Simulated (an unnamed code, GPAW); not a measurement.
# Polarising 2H-NbSTe 3 layers, 2H (AA') with a field along the normal

The dipole of the cell at several fields, atoms fixed. What does the strongest field give, and what length does the slope stand for?

Set-up. GPAW 26.7.0, plane waves (400 eV), PAW setups, PBE, 9×9 mesh, a dipole layer in the vacuum; geometry relaxed without an applied field with the unnamed code. The cell's area is 10.46 Å², and e/ε0 = 180.95 V Å.

The runs, one held back:

| field (V/Å) | dipole (e Å) |
| --- | --- |
| −0.2 | −0.2493 |
| −0.1 | −0.1423 |
| −0.05 | −0.0888 |
| 0.05 | 0.0183 |
| 0.1 | 0.0718 |
| 0.2 | 0.1790 |
| 0.3 | ? |

Q: What is the dipole at 0.3 V/Å?

Worked answer. A line through the 6 points has the slope α = 1.071 e Å per V/Å and the intercept p₀ = −0.0352 e Å (r.m.s. residual 5.0e−05). At 0.3 V/Å it gives p = −0.0352 + 1.071 × 0.3 = 0.2860 e Å; the run gives 0.2861 e Å, so the response stays linear to 0.0 % of the induced part. Dividing by ε0 and the area: α/(ε0 A) = 1.071 × 180.95 / 10.46 = 18.53 Å, against 16.22 Å between the outer nuclei.

Caveats: This is the electronic response alone; ions that move would add to it in polar layers. No run was spin-polarised, so magnetic states weren't tested. Spin-orbit coupling is left out, which matters for the heavier atoms here.

Measured cost of this study's runs, whether or not they are used above (NbTeS, 9 atoms), on shared hosts:

| program | run | level | k-mesh | cutoff | hardware | runs | wall time |
| --- | --- | --- | --- | --- | --- | --- | --- |
| unnamed code | cell relaxation | PBE+D3(BJ) | 9×9×1 | 420 eV | 4 threads of Intel Xeon Platinum 8488C (Sapphire Rapids) | 1 | 67 s |
